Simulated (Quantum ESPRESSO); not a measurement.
**KScSe2 (invented, CuAu-ordered zincblende type): band edges, effective masses and transport**

How do electrons and holes move in KScSe2 (invented, CuAu-ordered zincblende type)? Find the band edges, their curvature and the transport coefficients against doping.

Calculated with Quantum ESPRESSO 7.5; DFT PBE, scalar-relativistic, plane waves, SG15 norm-conserving pseudopotentials.

## 1. Set-up

The structure is tetragonal, space group P-4m2 (No. 115). The conventional cell has a = 4.989 Å, b = 4.989 Å, c = 7.055 Å, α = 90.00°, β = 90.00°, γ = 90.00°. K has 4 Se at 3.05 Å nearest. Nearest to Sc lie 4 Se at 3.05 Å. Nearest to Se lie 2 K at 3.05 Å and 2 Sc at 3.05 Å. Farther neighbours and most contacts between anions are not listed.

## 2. A first look on a coarse mesh

A coarse mesh with broad smearing shows cheaply whether there is a gap and how far the cell is from rest. The later settings follow from it.

probe.in

```
&control
   calculation = 'scf'
   prefix = 'x'
   outdir = './tmp'
   pseudo_dir = './pseudo'
   tprnfor = .true.
   tstress = .true.
   verbosity = 'high'
/
&system
   ibrav = 0
   nat = 4
   ntyp = 3
   ecutwfc = 60.0
   occupations = 'smearing'
   smearing = 'gaussian'
   degauss = 0.01
/
&electrons
   conv_thr = 1.0d-07
   mixing_beta = 0.7
   electron_maxstep = 100
/
ATOMIC_SPECIES
 K      39.0983  K.upf
 Sc     44.9559  Sc.upf
 Se     78.9710  Se.upf
CELL_PARAMETERS angstrom
     4.988790000    0.000000000    0.000000000
     0.000000000    4.988790000    0.000000000
     0.000000000    0.000000000    7.055220000
ATOMIC_POSITIONS crystal
 K      0.000000000   0.000000000   0.000000000
 Sc     0.500000000   0.500000000   0.500000000
 Se     0.000000000   0.500000000   0.250000000
 Se     0.500000000   0.000000000   0.750000000
K_POINTS automatic
 4 4 4 0 0 0
```

Started as:

```
$ OMP_NUM_THREADS=1 mpirun -n 4 pw.x -nk 4 -in probe.in > probe.out
```

Output:

```text
Program PWSCF v.7.5

     This program is part of the open-source Quantum ESPRESSO suite
     for quantum simulation of materials; please cite
         "P. Giannozzi et al., J. Phys.:Condens. Matter 21 395502 (2009);
         "P. Giannozzi et al., J. Phys.:Condens. Matter 29 465901 (2017);
         "P. Giannozzi et al., J. Chem. Phys. 152 154105 (2020);
     in publications or presentations arising from this work. More details at

     Message from routine setup:
     using ibrav=0 with symmetry is DISCOURAGED, use correct ibrav instead

     G-vector sticks info
     --------------------
     sticks:   dense  smooth     PW     G-vecs:    dense   smooth      PW
     Sum        1693    1693    489                74469    74469   11427

     Using Slab Decomposition

     bravais-lattice index     =            0
     lattice parameter (alat)  =       9.4274  a.u.
     unit-cell volume          =    1184.9434 (a.u.)^3
     number of atoms/cell      =            4
     number of atomic types    =            3
     number of electrons       =        32.00
     number of Kohn-Sham states=           20
     kinetic-energy cutoff     =      60.0000  Ry
     charge density cutoff     =     240.0000  Ry
     scf convergence threshold =      1.0E-07
     mixing beta               =       0.7000
     number of iterations used =            8  plain     mixing
     Exchange-correlation= PBE
                           (   1   4   3   4   0   0   0)

     celldm(1)=   9.427447  celldm(2)=   0.000000  celldm(3)=   0.000000
     celldm(4)=   0.000000  celldm(5)=   0.000000  celldm(6)=   0.000000

     crystal axes: (cart. coord. in units of alat)
               a(1) = (   1.000000   0.000000   0.000000 )
               a(2) = (   0.000000   1.000000   0.000000 )
               a(3) = (   0.000000   0.000000   1.414215 )

     reciprocal axes: (cart. coord. in units 2 pi/alat)
               b(1) = (  1.000000  0.000000  0.000000 )
               b(2) = (  0.000000  1.000000  0.000000 )
               b(3) = (  0.000000  0.000000  0.707106 )

     PseudoPot. # 1 for K  read from file:
     ./pseudo/K.upf
     Pseudo is Norm-conserving, Zval =  9.0
     Using radial grid of  602 points,  6 beta functions with:
                l(1) =   0
                l(2) =   0
                l(3) =   1
                l(4) =   1
                l(5) =   2
                l(6) =   2

     PseudoPot. # 2 for Sc read from file:
     ./pseudo/Sc.upf
     Pseudo is Norm-conserving, Zval = 11.0
     Using radial grid of  602 points,  6 beta functions with:
                l(1) =   0
                l(2) =   0
                l(3) =   1
                l(4) =   1
                l(5) =   2
                l(6) =   2

     PseudoPot. # 3 for Se read from file:
     ./pseudo/Se.upf
     Pseudo is Norm-conserving, Zval =  6.0
     Using radial grid of  602 points,  6 beta functions with:
                l(1) =   0
                l(2) =   0
                l(3) =   1
                l(4) =   1
                l(5) =   2
                l(6) =   2

     atomic species   valence    mass     pseudopotential
     K                 9.00    39.09830     K ( 1.00)
     Sc               11.00    44.95590     Sc( 1.00)
     Se                6.00    78.97100     Se( 1.00)

      8 Sym. Ops. (no inversion) found

                                    s                        frac. trans.

      isym =  1     identity

 cryst.   s( 1) = (     1          0          0      )
                  (     0          1          0      )
                  (     0          0          1      )

 cart.    s( 1) = (  1.0000000  0.0000000  0.0000000 )
                  (  0.0000000  1.0000000  0.0000000 )
                  (  0.0000000  0.0000000  1.0000000 )

      isym =  2     180 deg rotation - cart. axis [0,0,1]

 cryst.   s( 2) = (    -1          0          0      )
                  (     0         -1          0      )
                  (     0          0          1      )

 cart.    s( 2) = ( -1.0000000  0.0000000  0.0000000 )
                  (  0.0000000 -1.0000000  0.0000000 )
                  (  0.0000000  0.0000000  1.0000000 )

      isym =  3     180 deg rotation - cart. axis [1,1,0]

 cryst.   s( 3) = (     0          1          0      )
                  (     1          0          0      )
                  (     0          0         -1      )

 cart.    s( 3) = (  0.0000000  1.0000000  0.0000000 )
                  (  1.0000000  0.0000000  0.0000000 )
                  (  0.0000000  0.0000000 -1.0000000 )

      isym =  4     180 deg rotation - cart. axis [1,-1,0]

 cryst.   s( 4) = (     0         -1          0      )
                  (    -1          0          0      )
                  (     0          0         -1      )

 cart.    s( 4) = (  0.0000000 -1.0000000  0.0000000 )
                  ( -1.0000000  0.0000000  0.0000000 )
                  (  0.0000000  0.0000000 -1.0000000 )

      isym =  5     inv. 180 deg rotation - cart. axis [0,1,0]

 cryst.   s( 5) = (     1          0          0      )
[...]
cart.    s( 5) = (  1.0000000  0.0000000  0.0000000 )
[...]
isym =  6     inv. 180 deg rotation - cart. axis [1,0,0]

 cryst.   s( 6) = (    -1          0          0      )
[...]
cart.    s( 6) = ( -1.0000000  0.0000000  0.0000000 )
[...]
isym =  7     inv.  90 deg rotation - cart. axis [0,0,-1]

 cryst.   s( 7) = (     0          1          0      )
                  (    -1          0          0      )
                  (     0          0         -1      )

 cart.    s( 7) = (  0.0000000 -1.0000000  0.0000000 )
                  (  1.0000000  0.0000000  0.0000000 )
                  (  0.0000000  0.0000000 -1.0000000 )

      isym =  8     inv.  90 deg rotation - cart. axis [0,0,1]

 cryst.   s( 8) = (     0         -1          0      )
                  (     1          0          0      )
                  (     0          0         -1      )

 cart.    s( 8) = (  0.0000000  1.0000000  0.0000000 )
                  ( -1.0000000  0.0000000  0.0000000 )
                  (  0.0000000  0.0000000 -1.0000000 )

   Cartesian axes

     site n.     atom                  positions (alat units)
         1        K      tau(   1) = (   0.0000000   0.0000000   0.0000000  )
         2        Sc     tau(   2) = (   0.5000000   0.5000000   0.7071073  )
         3        Se     tau(   3) = (   0.0000000   0.5000000   0.3535537  )
         4        Se     tau(   4) = (   0.5000000   0.0000000   1.0606610  )

   Crystallographic axes

[...]
occupation numbers
[...]
0.0000   0.0000   0.0000   0.0000

          k = 0.0000-0.5000 0.1768 (  9284 PWs)   bands (ev):

[...]
2.7683   3.0246   3.0526   3.3090

     occupation numbers
[...]
0.0000   0.0000   0.0000   0.0000

          k = 0.0000-0.5000-0.3536 (  9252 PWs)   bands (ev):

[...]
occupation numbers
[...]
k = 0.2500 0.2500 0.0000 (  9280 PWs)   bands (ev):

[...]
occupation numbers
[...]
k = 0.2500 0.2500 0.1768 (  9291 PWs)   bands (ev):

[...]
occupation numbers
[...]
k = 0.2500 0.2500-0.3536 (  9300 PWs)   bands (ev):

[...]
occupation numbers
[...]
k = 0.2500-0.5000 0.0000 (  9282 PWs)   bands (ev):

[...]
occupation numbers
[...]
k = 0.2500-0.5000 0.1768 (  9280 PWs)   bands (ev):

[...]
occupation numbers
[...]
k = 0.2500-0.5000-0.3536 (  9276 PWs)   bands (ev):

[...]
2.7303   2.8268   2.9883   3.1858

     occupation numbers
[...]
0.0000   0.0000   0.0000   0.0000

          k =-0.5000-0.5000 0.0000 (  9440 PWs)   bands (ev):

[...]
2.7370   2.7370   2.8452   3.1259

     occupation numbers
[...]
0.0000   0.0000   0.0000   0.0000

          k =-0.5000-0.5000 0.1768 (  9292 PWs)   bands (ev):

   -49.4870 -28.0284 -27.9470 -27.9470 -27.3239 -11.0444 -11.0444 -10.8674
    -9.1847  -9.1847  -0.5719   0.0996   0.3140   0.6674   0.6674   1.0249
     2.7186   2.7186   2.8492   3.0571

     occupation numbers
     1.0000   1.0000   1.0000   1.0000   1.0000   1.0000   1.0000   1.0000
     1.0000   1.0000   1.0000   1.0000   1.0000   1.0000   1.0000   1.0000
     0.0000   0.0000   0.0000   0.0000

          k =-0.5000-0.5000-0.3536 (  9296 PWs)   bands (ev):

   -49.4870 -28.0284 -27.9470 -27.9470 -27.3239 -11.0441 -11.0441 -10.8677
    -9.1852  -9.1852  -0.4306  -0.0724   0.5248   0.6558   0.6558   0.7624
     2.7015   2.7015   2.8549   3.0038

     occupation numbers
     1.0000   1.0000   1.0000   1.0000   1.0000   1.0000   1.0000   1.0000
     1.0000   1.0000   1.0000   1.0000   1.0000   1.0000   1.0000   1.0000
     0.0000   0.0000   0.0000   0.0000

     the Fermi energy is     1.9220 ev

!    total energy              =    -186.78751552 Ry
     estimated scf accuracy    <       0.00000003 Ry
     smearing contrib. (-TS)   =      -0.00000000 Ry
     internal energy E=F+TS    =    -186.78751552 Ry

     The total energy is F=E-TS. E is the sum of the following terms:
     one-electron contribution =    -106.07264076 Ry
     hartree contribution      =      56.14472932 Ry
     xc contribution           =     -28.54798833 Ry
     ewald contribution        =    -108.31161575 Ry

     convergence has been achieved in  24 iterations

     Forces acting on atoms (cartesian axes, Ry/au):

     atom    1 type  1   force =     0.00000000    0.00000000    0.00000000
     atom    2 type  2   force =     0.00000000    0.00000000    0.00000000
     atom    3 type  3   force =     0.00000000    0.00000000    0.08741165
     atom    4 type  3   force =     0.00000000    0.00000000   -0.08741165
     The non-local contrib.  to forces
     atom    1 type  1   force =     0.00000000    0.00000000    0.00000000
     atom    2 type  2   force =     0.00000000    0.00000000    0.00000000
     atom    3 type  3   force =     0.00000000    0.00000000    0.23929539
     atom    4 type  3   force =     0.00000000    0.00000000   -0.23929539
     The ionic contribution  to forces
     atom    1 type  1   force =     0.00000000   -0.00000000   -0.00000000
     atom    2 type  2   force =     0.00000000    0.00000000   -0.00000000
     atom    3 type  3   force =    -0.00000000    0.00000000   -0.63692175
     atom    4 type  3   force =     0.00000000    0.00000000    0.63692175
     The local contribution  to forces
     atom    1 type  1   force =     0.00000000    0.00000000    0.00000000
     atom    2 type  2   force =     0.00000000    0.00000000    0.00000000
     atom    3 type  3   force =    -0.00000000    0.00000000    0.48493327
     atom    4 type  3   force =     0.00000000   -0.00000000   -0.48493327
     The core correction contribution to forces
[...]
The Hubbard contrib.    to forces
     atom    1 type  1   force =     0.00000000    0.00000000    0.00000000
     atom    2 type  2   force =     0.00000000    0.00000000    0.00000000
     atom    3 type  3   force =     0.00000000    0.00000000    0.00000000
     atom    4 type  3   force =     0.00000000    0.00000000    0.00000000
     The SCF correction term to forces
     atom    1 type  1   force =    -0.00000000   -0.00000000   -0.00000000
     atom    2 type  2   force =     0.00000000   -0.00000000   -0.00000000
     atom    3 type  3   force =     0.00000000   -0.00000000    0.00010474
     atom    4 type  3   force =     0.00000000    0.00000000   -0.00010474

     Total force =     0.123619     Total SCF correction =     0.000148

     Computing stress (Cartesian axis) and pressure

          total   stress  (Ry/bohr**3)                   (kbar)     P=      -48.07
  -0.00034330  -0.00000000   0.00000000          -50.50       -0.00        0.00
  -0.00000000  -0.00034330   0.00000000           -0.00      -50.50        0.00
   0.00000000   0.00000000  -0.00029371            0.00        0.00      -43.21

     kinetic stress (kbar)   5293.34      0.00      0.00
                                0.00   5293.34      0.00
                                0.00      0.00   5268.65

     local   stress (kbar)  -2238.16      0.00     -0.00
                                0.00  -2238.16      0.00
                               -0.00      0.00  -2100.55

     nonloc. stress (kbar)    125.98      0.00      0.00
                                0.00    125.98      0.00
                                0.00      0.00    133.99

     hartree stress (kbar)   2343.65     -0.00     -0.00
                               -0.00   2343.65     -0.00
                               -0.00     -0.00   2282.79

     exc-cor stress (kbar)  -1110.69      0.00      0.00
                                0.00  -1110.69     -0.00
                                0.00     -0.00  -1110.95

     corecor stress (kbar)      0.00      0.00      0.00
                                0.00      0.00      0.00
                                0.00      0.00      0.00

     ewald   stress (kbar)  -4464.62     -0.00      0.00
                               -0.00  -4464.62      0.00
                                0.00      0.00  -4517.14

     hubbard stress (kbar)      0.00      0.00      0.00
                                0.00      0.00      0.00
                                0.00      0.00      0.00

     DFT-D   stress (kbar)      0.00      0.00      0.00
[...]
XDM     stress (kbar)      0.00      0.00      0.00
[...]
dft-nl  stress (kbar)      0.00      0.00      0.00
                                0.00      0.00      0.00
                                0.00      0.00      0.00

     TS-vdW  stress (kbar)      0.00      0.00      0.00
                                0.00      0.00      0.00
                                0.00      0.00      0.00

     MDB     stress (kbar)      0.00      0.00      0.00
                                0.00      0.00      0.00
                                0.00      0.00      0.00

     3D-RISM stress (kbar)      0.00      0.00      0.00
                                0.00      0.00      0.00
                                0.00      0.00      0.00

     Writing all to output data dir ./tmp/x.save/ :
     XML data file, charge density, pseudopotentials, collected wavefunctions

   JOB DONE.
```

It took 30 s on 4 MPI ranks of Arm Neoverse V2, shared host; peak memory 0.13 GiB.

A gap read on the k-mesh alone can miss the band edges.

This step gave:

```yaml
free_energy: -2541.3736 eV
energy_per_atom: -635.3434 eV
volume_per_atom: 43.90 Å³
pressure: -4.807 GPa
gap_on_the_ground_state_mesh: 1.462 eV
```

Force by atom:

```csv
atom,x (eV/Å),y (eV/Å),z (eV/Å),size
K1,0.00,0.00,0.00,0.00
Sc2,0.00,0.00,0.00,0.00
Se3,0.00,0.00,2.25,2.25
Se4,0.00,0.00,-2.25,2.25
```

The cell starts stretched (-4.8 GPa), and the mesh shows a gap of 1.46 eV.

(Continued in part 2 of 5.)

[Launcher and loader lines and one remark on files are left out of these logs.]

[Logs are printed without paths, hosts, clocks, repeated set-up lines and the standing remarks that a program may print on its own settings, such as how far it seeks lower states.]

[Hosts, paths, dates, database ids (printed as entryN), source tags and the programs' standing remarks are cut or masked in the printed files.]
